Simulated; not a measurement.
## 1T-CrSeTe monolayer: dipole of the cell against applied field, fitted and tested on a withheld row

System: 1T-CrSeTe monolayer, 1 Te, 1 Cr and 1 Se in the cell. Cell as run: a = 3.499, b = 3.499, c = 21.210 Å, angles 90.0, 90.0, 120.0°, 3 atoms. From the study “1T-CrSeTe monolayer in a perpendicular field”.

Method: plane-wave DFT, PBE-D3(BJ), built-in PAW; response to a field along the normal, atoms held. The program's warnings: dispersion switch in reach and xc potential rough in thin density. There is no gap over 0.03 eV, with or without the field. For an open d or f shell that can be the fault of a semilocal functional without a Hubbard term. Spin-orbit coupling is left out, which matters for the bands of elements this heavy.

The table, with one value held back:

```
applied field (V/Å)  dipole of the cell (e·Å)
               -0.3                   -0.1251
               -0.1                         ?
                  0                   -0.0249
                0.1                    0.0085
                0.5                    0.1426
```

**Question.** Choose a law, fit it, and give the withheld dipole of the cell (applied field = -0.1 V/Å).

**Law.** In a weak field the induced dipole is proportional to the field, so the points should lie on a straight line whose intercept is the permanent dipole. In symbols, p = c0 + c1 F, with dipole of the cell in e·Å.

**Fit.** Least squares on 4 rows: the means are 0.075 for F and 2.7500e-4 for the value; the sums about the means are Sxx = 0.3275 and Sxy = 0.109597. So c1 = Sxy/Sxx = 0.334649 and c0 = 2.7500e-4 − c1 × 0.075 = -0.024824.

```
applied field (V/Å)  computed       fit  computed − fit
               -0.3   -0.1251  -0.12522         0.00012
                  0   -0.0249  -0.02482        -0.00008
                0.1    0.0085   0.00864        -0.00014
                0.5    0.1426   0.14250         0.00010
```

The slope, 0.335 e Å²/V, is the response of the cell; times 14.40 eV Å it is a polarisability volume α of 4.82 Å³. Over the cell's area of 10.6 Å², 4πα/A = 5.71 Å, which in a slab model is d (1 − 1/ε).

**Prediction.** At applied field = -0.1 V/Å the law predicts -0.05829 e·Å. The computed value is -0.0583 e·Å, within one unit of its last digit of the prediction. The row lies between fitted rows, so this is an interpolation. The miss is of the size of the rounding of the printed values.

Wall times in the study that this comes from, which may hold more runs than are used here (PBE-D3(BJ), spin-polarised, CrTeSe, 3 atoms, k-mesh 18×18×1, cutoff 420 eV), all on 4 threads of Intel Xeon Platinum 8175M at 2.50GHz (Skylake/Cascade Lake), shared host:

| run | runs | wall time |
| --- | --- | --- |
| SCF, bands and DOS | 2 | 31 s each |
| SCF and bands | 3 | 22 to 23 s each |

[Logs are printed without paths, hosts, clocks, repeated set-up lines and the standing remarks that a program may print on its own settings, such as how far it seeks lower states.]

[Hosts, paths, dates, database ids (printed as entryN), source tags and the programs' standing remarks are cut or masked in the printed files.]

[Maps of the electrostatic potential energy from the program leave out the sawtooth potential of an applied field or a dipole correction, so their vacuum need not be flat; planar profiles and work functions include it.]
